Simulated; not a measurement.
# Simulated STM of Ga2Se2, 2 layers, AA', part 2 of 3

Aim: Tersoff-Hamann images and vacuum spectra of Ga2Se2, 2 layers, AA'.

Plane-wave DFT, r2SCAN-D4, built-in PAW (the session's first sound run).

So far. Step 2 (Relaxation): The lattice constant a goes from 3.822 to 3.755 Å.

## Step 3: Images and spectra

This step: plane-wave DFT, r2SCAN-D4, built-in PAW; Tersoff-Hamann images.

In the Tersoff-Hamann model the current follows the density of the states between the Fermi level and the bias, at the tip's place. That density is a faint tail, so the mesh is dense, empty bands are added and converged tightly, and narrow windows give the spectrum.

The cell differs from the one that the last finished run ended in (c 55.438 → 29.853 Å).

File input.yaml:

```yaml
crystal:
  lattice:
    - [3.7547776314, 0.0, 0.0]
    - [-1.8773888157, 3.2517328144, 0.0]
    - [0.0, 0.0, 29.8525942894]
  atoms:
    - { symbol: Se, position: [0.3333333333, 0.6666666667, 0.2847323726] }
    - { symbol: Ga, position: [0.0, 0.0, 0.3234867138] }
    - { symbol: Ga, position: [0.0, 0.0, 0.4049510051] }
    - { symbol: Se, position: [0.3333333333, 0.6666666667, 0.4436545845] }
    - { symbol: Se, position: [0.0, 0.0, 0.5563454155] }
    - { symbol: Ga, position: [0.3333333333, 0.6666666667, 0.5950489949] }
    - { symbol: Ga, position: [0.3333333333, 0.6666666667, 0.6765132862] }
    - { symbol: Se, position: [0.0, 0.0, 0.7152676274] }
kpoints:
  mp_grid: { grid: [18, 18, 1] }
hamiltonian:
  xc: r2scan
  dispersion: d4
scf:
  occupations: { method: fermi_dirac, width: 0.05 }
  convergence: { dr2_threshold: 1.0e-09 }
  n_extra_bands: 15
efield:
  axis: 3
  dipole_correction: true
  ramp_position: 0.97
  ramp_width: 0.06
output:
  band_densities:
    - { e_range: [-1.2, 0] }
    - { e_range: [-2.0, 0] }
    - { e_range: [-2.8, 0] }
    - { e_range: [0, 1.2] }
    - { e_range: [0, 2.0] }
    - { e_range: [0, 2.8] }
    - { e_range: [-3.0, -2.8] }
    - { e_range: [-2.8, -2.6] }
    - { e_range: [-2.6, -2.4] }
    - { e_range: [-2.4, -2.2] }
    - { e_range: [-2.2, -2.0] }
    - { e_range: [-2.0, -1.8] }
    - { e_range: [-1.8, -1.6] }
    - { e_range: [-1.6, -1.4] }
    - { e_range: [-1.4, -1.2] }
    - { e_range: [-1.2, -1.0] }
    - { e_range: [-1.0, -0.8] }
    - { e_range: [-0.8, -0.6] }
    - { e_range: [-0.6, -0.4] }
    - { e_range: [-0.4, -0.2] }
    - { e_range: [-0.2, 0.0] }
    - { e_range: [0.0, 0.2] }
    - { e_range: [0.2, 0.4] }
    - { e_range: [0.4, 0.6] }
    - { e_range: [0.6, 0.8] }
    - { e_range: [0.8, 1.0] }
    - { e_range: [1.0, 1.2] }
    - { e_range: [1.2, 1.4] }
    - { e_range: [1.4, 1.6] }
    - { e_range: [1.6, 1.8] }
    - { e_range: [1.8, 2.0] }
    - { e_range: [2.0, 2.2] }
    - { e_range: [2.2, 2.4] }
    - { e_range: [2.4, 2.6] }
    - { e_range: [2.6, 2.8] }
    - { e_range: [2.8, 3.0] }
  band_residual_tolerance: 0.0001
  dos: { projected: true, e_range: [-5, 4] }
  write_potential: true
  write_density: true
  volumetric_format: npy
```

Launch:

```sh
$ dft run input.yaml --threads 4 --pin off --max-ram 6144MiB --backend cpu --events-out ev --progress --plain --runs-dir out
```

Numbers of over 12 decimals in the logs are rounded to 6 here.

Output:

```text
[...]
Crystal: 8 atoms, lattice volume = 364.486 Å³
Basis set: ecut = 500 eV, 9193 PW (Γ), exchange–correlation on 120×120×900 points (64 copies of the dense FFT grid, shifted against one another)
Bands: 73, of which v1, the nominal top of the filled ones, is band 58 counted from 1 (57 counted from 0)
Symmetry: 6 space group operations
k-points: 37 of 324 (time reversal used)
[...]
SCF iter   1: F=—  HF=-37079.939067 eV  |F-HF|=—  |Δ(HF+E_count)|=         —  Δρ=5.87e-3  dr2=6.78e-2  dr2_τ=1.96e-2  ethr=1.77e-3  p=0.000 e·Å  D=1.24e-13 V/Å  ΔV_dip=-0.00 eV  dr2_dipole=3.48e-8  V_vac-E_F(+/−)=4.80/4.80 eV  ⟨swp⟩=6.5  Hψ=10614  notcnv=0  defer=39
efield: sawtooth ramp at fractional position 0.9700 (set: `efield.ramp_position`, or a place that a band, a saddle search or an elastic batch's reference lends), width 0.0600; the density the first Hamiltonian is built on has a dipole p = 0.000 e·Å; the dipole correction subtracts the counter field D = 1.24e-13 V/Å, which shifts the + side's vacuum level by -0.00 eV against the − side's; the planar-averaged density in the ramp window peaks in size at 8.7e-6 e/Å³
[...]
SCF iter   2: F=—  HF=-37079.980125 eV  |F-HF|=—  |Δ(HF+E_count)|=   4.11e-2  Δρ=1.52e-3  dr2=1.56e-2  dr2_τ=2.89e-4  ethr=5.84e-5  p=-0.000 e·Å  D=-4.70e-5 V/Å  ΔV_dip=0.00 eV  dr2_dipole=1.10e-7  V_vac-E_F(+/−)=4.64/4.64 eV  ⟨swp⟩=2.3  Hψ=4767  notcnv=0  defer=327
[...]
SCF iter  15: F=-37079.979671 eV  HF=-37079.979671 eV  |F-HF|=2.69e-10  |Δ(HF+E_count)|=  8.73e-10  Δρ=2.53e-8  dr2=3.87e-12  dr2_τ=3.33e-14  ethr=1.00e-12  p=-0.000 e·Å  D=-8.57e-9 V/Å  ΔV_dip=0.00 eV  dr2_dipole=4.96e-15  V_vac-E_F(+/−)=4.64/4.64 eV  ⟨swp⟩=5.9  Hψ=6976  notcnv=0
SCF 1 converged in 15 iterations: F = -37079.979671 eV  dr2 = 3.87e-12
[...]
SCF converged after 15 iterations
an eigenvalue changed by more than its tolerance at an iteration that met the thresholds in force, so the SCF went on 2 times, its first undamped step at iteration 13: the last check found none over its tolerance
Free energy (F): -37079.979671 eV
[...]
Internal energy: -37079.979671 eV  (E = F + TS)
E sigma→0 (E₀):  -37079.979671 eV
Fermi energy:    2.017861 eV
Dipole field:    D = 0.000000 V/Å  (p = 0.000000 e·Å, saw-weighted, corrected)
Work function:   Φ+ = 4.6378 eV   Φ− = 4.6378 eV
Levels:          The Fermi level and band energies are counted from a zero that moves with the ramp; work functions are not
[...]
--- Band table (eV; the first three rows and the last of 37) ---
  k-point 0: bands = [... 54 lower, 0.0753, 0.0753, 0.1961, 0.9043, 3.0238, 3.4465, 4.0737, 4.1345, ... 11 higher]
  k-point 1: bands = [... 54 lower, -0.0167, 0.0266, 0.3158, 0.9277, 3.2737, 3.6472, 4.2946, 4.3547, ... 11 higher]
  k-point 2: bands = [... 54 lower, -0.1576, -0.1082, 0.3929, 0.9220, 3.7684, 4.0405, 4.5815, 4.6673, ... 11 higher]
  k-point 36: bands = [... 54 lower, -1.1249, -1.1249, -0.8407, -0.8407, 3.2832, 3.5497, 4.4430, 4.4430, ... 11 higher]
--- Band densities, each state counted as filled ---
  window                                       electrons  max residual (eV)  cut levels
  e_range: [-1.2, 0]                            0.228395             6.3e-7           0
  e_range: [-2, 0]                              1.814815             7.7e-7           0
  e_range: [-2.8, 0]                            5.302469             1.8e-6           0
  e_range: [0, 1.2]                             0.154321             2.7e-6           0
  e_range: [0, 2]                               4.111111             4.7e-6           0
  e_range: [0, 2.8]                             8.000000             6.0e-6           0
  e_range: [-3, -2.8]                           1.413580             1.2e-6           0
  e_range: [-2.8, -2.6]                         1.055556             1.4e-6           0
  e_range: [-2.6, -2.4]                         1.000000             1.5e-6           0
  e_range: [-2.4, -2.2]                         0.851852             1.5e-6           0
  e_range: [-2.2, -2]                           0.580247             1.8e-6           0
  e_range: [-2, -1.8]                           0.475309             7.2e-7           0
  e_range: [-1.8, -1.6]                         0.703704             7.4e-7           0
  e_range: [-1.6, -1.4]                         0.259259             7.7e-7           0
  e_range: [-1.4, -1.2]                         0.148148             5.8e-7           0
  e_range: [-1.2, -1]                           0.228395             6.3e-7           0
  e_range: [-1, -0.8]                           0.000000                  -           0
  e_range: [-0.8, -0.6]                         0.000000                  -           0
  e_range: [-0.6, -0.4]                         0.000000                  -           0
  e_range: [-0.4, -0.2]                         0.000000                  -           0
  e_range: [-0.2, 0]                            0.000000                  -           0
  e_range: [0, 0.2]                             0.000000                  -           0
  e_range: [0.2, 0.4]                           0.000000                  -           0
  e_range: [0.4, 0.6]                           0.000000                  -           0
  e_range: [0.6, 0.8]                           0.000000                  -           0
  e_range: [0.8, 1]                             0.000000                  -           0
  e_range: [1, 1.2]                             0.154321             2.7e-6           0
  e_range: [1.2, 1.4]                           0.623457             2.8e-6           0
  e_range: [1.4, 1.6]                           0.925926             3.1e-6           0
  e_range: [1.6, 1.8]                           1.407407             4.7e-6           0
  e_range: [1.8, 2]                             1.000000             4.2e-6           0
  e_range: [2, 2.2]                             0.975309             4.8e-6           0
  e_range: [2.2, 2.4]                           1.407407             5.6e-6           0
  e_range: [2.4, 2.6]                           1.098765             6.0e-6           0
  e_range: [2.6, 2.8]                           0.407407             5.8e-6           0
  e_range: [2.8, 3]                             0.000000                  -           0
```

It took 1.8 min on 4 threads of Arm Neoverse V1, shared host; peak memory 2.3 GiB; 7.1 min of CPU time.

This step gave:

| Property | Result |
| --- | --- |
| gap on the k-mesh | 2.093 eV |
| dipole along the normal | 1.24e-7 e·Å |
| decay constant at -1.2 V | 1.222 Å⁻¹ |
| decay constant at -2 V | 1.300 Å⁻¹ |
| decay constant at -2.8 V | 1.337 Å⁻¹ |
| decay constant at +1.2 V | 1.159 Å⁻¹ |
| decay constant at +2 V | 1.042 Å⁻¹ |
| decay constant at +2.8 V | 0.9523 Å⁻¹ |
| ionisation energy, upper face | 5.725 eV |
| electron affinity, upper face | 3.632 eV |

Tip height over the top atom over a1 and a2. Constant current at the density 1.770e-06 e/Å^3, sample bias +1.2 V.

Ten even steps from '0' (3.42 Å) to '9' (3.60 Å), each cell a mean:
```
999887665432221122334567789999
998876654322111122344567889999
888766543221111122345567888999
877654432110001122345567788888
766543321100000122345566777777
554432210000000122344556666666
443321100000000122334455566555
332211000000001122334445555444
222110000000001122233344444333
221111000000111122223333333322
211111111111111222222222222222
222222222222222222222222222222
222333333322222222221112222222
333444444333332222111111222233
445555555444332222111112223334
556666665544433222111222233445
677777766554433222112223344556
788888776654433222222233455677
888888876654432222222334566778
999998876654332222223345667889
999998876544322222233456678899
999988766543322222234556788999
```
Columns: a1 from 0 to 0.967; rows upwards: a2 from 0 to 0.967.

Tip height over the top atom over a1 and a2. Constant current at the density 6.608e-05 e/Å^3, sample bias +2 V.

Ten even steps from '_' (3.42 Å) to '@' (3.55 Å), each cell a mean:
```
@@@@@@@@%%%%####**++++================++****####%%%%@@@@@@@@
@@@@@@%%%%##****++====------------====++++**####%%%%@@@@@@@@
@@%%%%####**++++==----::::::::::----==++++**####%%%%@@@@@@@@
%%%%####**++==----::..........::::--====++**####%%%%@@@@@@%%
%%##****++==--::::....______....::--==++++**####%%%%%%%%%%%%
##**++++==--::....__________....::--==++++**####%%%%%%%%%%##
**++++==--::....____________..::::--==++****####%%%%%%######
++++==--::....____________....::--====++****##############**
++==----::....__________....::----==++++**############****++
====--::::......____......::----==++++****##########******++
====----::::........::::::--====++++******##########****++++
====------::::::::------======++++******##########******++++
++======----------========++++********############******++++
++++++++========++++++++++********################********++
******************************######################********
########****################################################
############################################################
%%%%%%%%%%%%%%%%%%%%################################%%%%%%%%
@@@@@@@@@@@@%%%%%%%%########**************########%%%%%%%%%%
@@@@@@@@@@@@@@%%%%%%####******************######%%%%%%@@@@@@
@@@@@@@@@@@@%%%%%%####****++++++++++++******####%%%%@@@@@@@@
@@@@@@@@@@%%%%####****++++++======++++++****####%%%%@@@@@@@@
```
Columns: a1 from 0 to 0.967; rows upwards: a2 from 0 to 0.967.

Tip height over the top atom over a1 and a2. Constant current at the density 2.689e-05 e/Å^3, sample bias -2.8 V.

Values in Å, 12 rows by 16 columns, each cell a mean:
```
3.66 3.65 3.61 3.57 3.52 3.47 3.42 3.39 3.40 3.44 3.49 3.54 3.59 3.63 3.65 3.67
3.63 3.61 3.57 3.52 3.46 3.41 3.37 3.37 3.40 3.45 3.50 3.55 3.60 3.63 3.64 3.64
3.58 3.54 3.50 3.45 3.39 3.35 3.34 3.35 3.40 3.45 3.50 3.55 3.58 3.60 3.61 3.60
3.51 3.47 3.43 3.38 3.34 3.32 3.32 3.35 3.40 3.44 3.49 3.52 3.54 3.56 3.55 3.54
3.44 3.41 3.37 3.35 3.33 3.33 3.34 3.36 3.40 3.43 3.46 3.48 3.49 3.49 3.49 3.47
3.40 3.39 3.38 3.37 3.37 3.37 3.37 3.39 3.40 3.42 3.43 3.44 3.44 3.44 3.43 3.42
3.42 3.43 3.43 3.44 3.43 3.43 3.42 3.41 3.41 3.40 3.40 3.40 3.40 3.40 3.41 3.41
3.48 3.49 3.50 3.50 3.50 3.48 3.46 3.44 3.41 3.39 3.38 3.38 3.39 3.41 3.43 3.46
3.55 3.57 3.57 3.57 3.55 3.52 3.49 3.45 3.42 3.39 3.38 3.39 3.42 3.46 3.49 3.53
3.61 3.62 3.62 3.60 3.58 3.54 3.50 3.45 3.42 3.40 3.40 3.43 3.47 3.51 3.56 3.59
3.65 3.65 3.64 3.62 3.58 3.54 3.49 3.44 3.41 3.41 3.43 3.48 3.53 3.57 3.61 3.64
3.67 3.66 3.64 3.61 3.56 3.51 3.46 3.42 3.40 3.42 3.46 3.52 3.57 3.61 3.64 3.66
```
Columns: a1 from 0 to 0.967; rows upwards: a2 from 0 to 0.967.

Tip height over the top atom over a1 and a2. Constant current at the density 2.247e-05 e/Å^3, sample bias -2 V.

Values in Å, 12 rows by 16 columns, each cell a mean:
```
3.65 3.63 3.60 3.56 3.52 3.47 3.43 3.41 3.42 3.45 3.49 3.54 3.58 3.62 3.64 3.65
3.62 3.59 3.56 3.52 3.47 3.43 3.40 3.40 3.42 3.46 3.50 3.55 3.59 3.61 3.63 3.63
3.57 3.54 3.50 3.46 3.42 3.39 3.38 3.39 3.42 3.46 3.50 3.54 3.57 3.59 3.59 3.59
3.51 3.48 3.44 3.41 3.38 3.36 3.37 3.39 3.42 3.46 3.49 3.52 3.54 3.55 3.55 3.53
3.45 3.43 3.40 3.38 3.37 3.37 3.38 3.39 3.42 3.44 3.46 3.48 3.49 3.49 3.48 3.47
3.42 3.41 3.40 3.40 3.40 3.40 3.40 3.41 3.42 3.43 3.44 3.44 3.44 3.44 3.44 3.43
3.43 3.44 3.45 3.45 3.45 3.44 3.44 3.43 3.42 3.41 3.41 3.41 3.41 3.41 3.42 3.43
3.48 3.50 3.51 3.51 3.50 3.49 3.47 3.44 3.42 3.40 3.39 3.39 3.40 3.42 3.44 3.46
3.55 3.56 3.56 3.56 3.54 3.52 3.49 3.45 3.42 3.40 3.40 3.40 3.43 3.46 3.49 3.52
3.60 3.61 3.60 3.59 3.57 3.53 3.50 3.46 3.42 3.41 3.41 3.44 3.47 3.51 3.55 3.58
3.64 3.64 3.63 3.60 3.57 3.53 3.49 3.45 3.42 3.42 3.44 3.48 3.52 3.56 3.60 3.62
3.65 3.65 3.63 3.60 3.56 3.51 3.47 3.43 3.42 3.43 3.47 3.51 3.56 3.60 3.63 3.65
```
Columns: a1 from 0 to 0.967; rows upwards: a2 from 0 to 0.967.

Density over a1 and a2. Constant height 3.5 Å over the top atom, sample bias -2 V.

Ten even steps from '0' (1.63 × 1e-5 e/Å³) to '9' (3.51 × 1e-5 e/Å³), each cell a mean:
```
999876654321111111223456778999
988766543221100111233456788999
887655432111000111234456778888
766543321100000011234456677777
655432211000000011234455666666
443321100000000011233445555555
332211000000000011223344444444
221110000000000011222333333333
111100000000000111122222222222
111000000000000111111122221111
111000000000001111111111111111
111111111111111111111111111111
112222222221111110000000001111
222333333222211110000000011112
334444443332221110000000111223
445555554433221110000001122334
566666655443221110000111223445
777777665543221110001122334556
888887765543221111111223445677
999988765443221111112234556788
999988765432211111122345567899
999987654432111111123345678899
```
Columns: a1 from 0 to 0.967; rows upwards: a2 from 0 to 0.967.

The local density of states 4 A over the top atom by energy, zero at the Fermi level of the run, which the smearing sets inside the gap; values in e/(Å³ eV):

| energy (eV) | mean over the cell | over Se (atom 8) | over Ga (atom 7) |
| --- | --- | --- | --- |
| -2.90 | 2.1e-6 | 4.7e-6 | 7.6e-7 |
| -2.70 | 1.4e-6 | 2.7e-6 | 5.6e-7 |
| -2.50 | 1.2e-6 | 2.3e-6 | 4.2e-7 |
| -2.30 | 1.0e-6 | 2.1e-6 | 3.2e-7 |
| -2.10 | 9.4e-7 | 2.1e-6 | 2.4e-7 |
| -1.90 | 2.3e-6 | 4.4e-6 | 1.2e-6 |
| -1.70 | 1.2e-5 | 1.7e-5 | 9.5e-6 |
| -1.50 | 4.8e-6 | 6.5e-6 | 3.9e-6 |
| -1.30 | 2.8e-6 | 3.8e-6 | 2.3e-6 |
| -1.10 | 8.9e-6 | 1.1e-5 | 8.0e-6 |
| -0.90 | 0 | 0 | 0 |
| -0.70 | 0 | 0 | 0 |
| -0.50 | 0 | 0 | 0 |
| -0.30 | 0 | 0 | 0 |
| -0.10 | 0 | 0 | 0 |
| 0.10 | 0 | 0 | 0 |
| 0.30 | 0 | 0 | 0 |
| 0.50 | 0 | 0 | 0 |
| 0.70 | 0 | 0 | 0 |
| 0.90 | 0 | 0 | 0 |
| 1.10 | 2.8e-6 | 3.3e-6 | 2.4e-6 |
| 1.30 | 1.4e-5 | 1.6e-5 | 1.3e-5 |
| 1.50 | 1.8e-5 | 2.0e-5 | 1.5e-5 |
| 1.70 | 4.5e-5 | 4.9e-5 | 4.1e-5 |
| 1.90 | 3.6e-5 | 3.7e-5 | 3.3e-5 |
| 2.10 | 4.0e-5 | 4.1e-5 | 4.0e-5 |
| 2.30 | 8.2e-5 | 8.1e-5 | 8.3e-5 |
| 2.50 | 4.1e-5 | 4.2e-5 | 4.3e-5 |
| 2.70 | 1.3e-5 | 1.3e-5 | 1.3e-5 |
| 2.90 | 0 | 0 | 0 |

States from -2.8 to 0 eV. Table of planar mean of the window's density by height over the top atom:

| height over the top atom (Å) | planar mean of the window's density (e/Å³) |
| --- | --- |
| 1.50 | 0.00600 |
| 1.75 | 0.00310 |
| 2.00 | 0.00158 |
| 2.25 | 8.0e-4 |
| 2.50 | 4.0e-4 |
| 2.75 | 2.0e-4 |
| 3.00 | 1.0e-4 |
| 3.25 | 5.3e-5 |
| 3.50 | 2.7e-5 |
| 3.75 | 1.4e-5 |
| 4.00 | 7.0e-6 |
| 4.25 | 3.6e-6 |
| 4.50 | 1.9e-6 |
| 4.75 | 9.6e-7 |
| 5.00 | 4.9e-7 |
| 5.25 | 2.5e-7 |
| 5.50 | 1.3e-7 |
| 5.75 | 6.8e-8 |
| 6.00 | 3.5e-8 |
| 6.25 | 1.8e-8 |
| 6.50 | 9.5e-9 |
| 6.75 | 4.9e-9 |
| 7.00 | 2.6e-9 |

Projected DOS per atom over height of the atomic layer and energy from the Fermi level. Layers: Se Ga Ga Se Se Ga Ga Se from below.

Values in states/eV, 22 rows by 8 columns, each cell a mean:
```
0.40 1.15 1.08 0.39 0.39 1.08 1.15 0.40
0.21 0.61 0.64 0.20 0.20 0.64 0.61 0.21
0.01 0.02 0.02 0.01 0.01 0.02 0.02 0.01
0.40 0.66 0.67 0.41 0.41 0.67 0.66 0.40
0.57 0.90 0.90 0.57 0.57 0.90 0.90 0.57
0.57 0.87 0.83 0.56 0.56 0.83 0.87 0.57
0.23 0.35 0.40 0.24 0.24 0.40 0.35 0.23
0.01 0.01 0.01 0.01 0.01 0.01 0.01 0.01
0.00 0.00 0.00 0.00 0.00 0.00 0.00 0.00
0.00 0.00 0.00 0.00 0.00 0.00 0.00 0.00
0.00 0.00 0.00 0.00 0.00 0.00 0.00 0.00
0.00 0.00 0.00 0.00 0.00 0.00 0.00 0.00
0.14 0.05 0.06 0.17 0.17 0.06 0.05 0.14
0.38 0.14 0.16 0.37 0.37 0.16 0.14 0.38
0.42 0.19 0.19 0.39 0.39 0.19 0.19 0.42
0.77 0.31 0.30 0.76 0.76 0.30 0.31 0.77
1.09 0.45 0.46 1.01 1.01 0.46 0.45 1.09
1.93 0.42 0.48 1.99 1.99 0.48 0.42 1.93
1.34 0.40 0.35 1.21 1.21 0.35 0.40 1.34
1.11 0.43 0.37 1.03 1.03 0.37 0.43 1.11
0.55 0.27 0.26 0.55 0.55 0.26 0.27 0.55
0.96 0.60 0.65 1.11 1.11 0.65 0.60 0.96
```
Columns: height of the atomic layer (Å) from 8.5 to 21.4 (not evenly spaced); rows upwards: energy from the Fermi level (eV) from -4.97 to 3.92.

Band density in the ca plane at fractional y = 0.667, with atoms of Se and Ga within 0.2 Å of it.

Ten even steps from '0' (-0.51 × 1e-2 Å⁻³) to '9' (1.52 × 1e-2 Å⁻³), each cell a mean:
```
22222222222222222222222223333222222222222322
22222222222222222222222223333222222222223332
22222222222222222222222222333222222222222322
22222222222222222233223222222223322332222222
22222222222222222344334322222234433553222222
22222222222222223465226532222236732885322222
22222222222222223466107632222247810895322222
22222222222222223455336532222235633774322222
22222222222222222333334322222233433443222222
22222222222222222232223222232222322332222222
```
Columns run along c (16.0 Å, from fractional 0.04 to 0.57 of the cell), rows up along a (3.8 Å). Atoms in or near the plane, at fractional coordinates: Se at (0.28, 0.33), Se at (0.44, 0.33).

Band density in the ca plane at fractional y = 0.667, with atoms of Se and Ga within 0.2 Å of it.

Ten even steps from '0' (-0.034 Å⁻³) to '9' (0.081 Å⁻³), each cell a mean:
```
22222222222222233333333333444333333333333333
22222222222222233333333333444333333333333333
22222222222222233333333333344333333333333333
22222222222222333333333333333333333333333333
22222222222222333455445433333334544654333333
22222222222223333588337643333346733885333333
22222222222223333598107743333347810896433333
22222222222222333578437643333346744885333333
22222222222222333455445433333334544554333333
22222222222222333333333333333333333333333333
```
Columns run along c (16.0 Å, from fractional 0.04 to 0.57 of the cell), rows up along a (3.8 Å). Atoms in or near the plane, at fractional coordinates: Se at (0.28, 0.33), Se at (0.44, 0.33).

Band density in the ca plane at fractional y = 0.667, with atoms of Se and Ga within 0.2 Å of it.

Values in units of 1e-2 Å⁻³, 6 rows by 16 columns, each cell a mean:
```
0.0 0.0 0.0 0.0 0.0 0.1 0.4 1.1 1.1 2.7 2.8 1.1 1.1 0.4 1.2 4.0
0.0 0.0 0.0 0.0 0.0 0.1 0.7 2.0 1.6 2.3 2.4 1.5 2.0 0.7 1.0 3.5
0.0 0.0 0.0 0.0 0.0 0.3 3.3 8.5 5.2 1.0 1.0 4.8 8.5 3.7 0.6 1.7
0.0 0.0 0.0 0.0 0.0 0.5 7.6 1.5 8.2 0.7 0.7 8.0 1.2 8.5 0.6 0.9
0.0 0.0 0.0 0.0 0.0 0.4 6.5 6.7 7.8 0.8 0.7 7.4 6.5 7.3 0.6 1.0
0.0 0.0 0.0 0.0 0.0 0.2 2.1 6.1 3.7 1.4 1.4 3.4 6.1 2.3 0.7 2.3
```
Columns run along c (16.0 Å, from fractional 0.04 to 0.57 of the cell), rows up along a (3.8 Å). Atoms in or near the plane, at fractional coordinates: Se at (0.28, 0.33), Se at (0.44, 0.33).

Over the biases and setpoints the corrugation runs from 0.053 to 0.36 Å.

(Part 2 of 3 ends here.)

[Logs are printed without paths, hosts, clocks, repeated set-up lines and the standing remarks that a program may print on its own settings, such as how far it seeks lower states.]

[Hosts, paths, dates, database ids (printed as entryN), source tags and the programs' standing remarks are cut or masked in the printed files.]
